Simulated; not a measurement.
Computed results, one entry a study.

## Relaxing random alloy of the zinc-blende GaP-InP line, x = 0.25 (64 atoms)

The cell holds 64 atoms: 24 Ga, 32 P and 8 In. Cell: a = 11.248 Å, b = 11.256 Å, c = 11.251 Å, α = 90.0°, β = 90.0°, γ = 90.0°. It derives from GaP (zinc-blende GaP-InP) and InP, repeated 2×2×2. zinc-blende GaP-InP: 64 atoms, 8 of 32 Ga sites given to In at random, cell and internal coordinates interpolated linearly between the end members (Vegard's rule), displaced by a Gaussian of 0.02 Å. Lattice constants are starting values near those of PBE; then relaxed.

| Property | Result |
| --- | --- |
| method | Kohn-Sham DFT, PBE, PAW (set soft_2), plane waves (and 3 further levels or steps) |
| program | unnamed code |
| settings of one run | cutoff 420 eV, 1×1×1 k-mesh, Fermi-Dirac occupations, smearing width 0.025 eV, threads 4, repeats 1×1×1, PAW set soft 2 |
| cost | 7 runs, 17 min in all on 4 threads of Arm Neoverse V1, shared host (the runs of this entry) |
| notes | One k-point samples the zone, so gaps and level spacings can miss the band edges. Between filled and empty levels lie 1.08 eV (at Γ alone); a semilocal functional tends to put such gaps too low. The host structure and its lattice constant were typed by rule, without a check against the phase diagram. Only the Γ point is sampled in the main run, in a cell whose shortest periodic width is 11 Å. |
| energy change in the relaxation | -44.94 meV/atom |
| r.m.s. displacement | 0.108 Å |
| largest displacement | 0.191 Å |
| free energy per atom | -2496.4970 eV/atom |
| density | 4.177 g/cm³ |
| pressure | 0.0002108 GPa |
| r.m.s. force component | 0.00277 eV/Å |
| spacing of highest filled and lowest empty level | 1.077 eV |
| wall time of the 7 DFT runs | 17 min |

Relaxation lowers the energy by 44.9 meV/atom and moves atoms by 0.11 Å r.m.s.; the r.m.s. force component goes from 0.57 to 0.0028 eV/Å. Displacements are taken in the final cell, so they leave out its strain. By the final cutoffs no bond was broken or made. The cell grew by 0.2 % in volume.

[Hosts, paths, dates, database ids (printed as entryN), source tags and the programs' standing remarks are cut or masked in the printed files.]
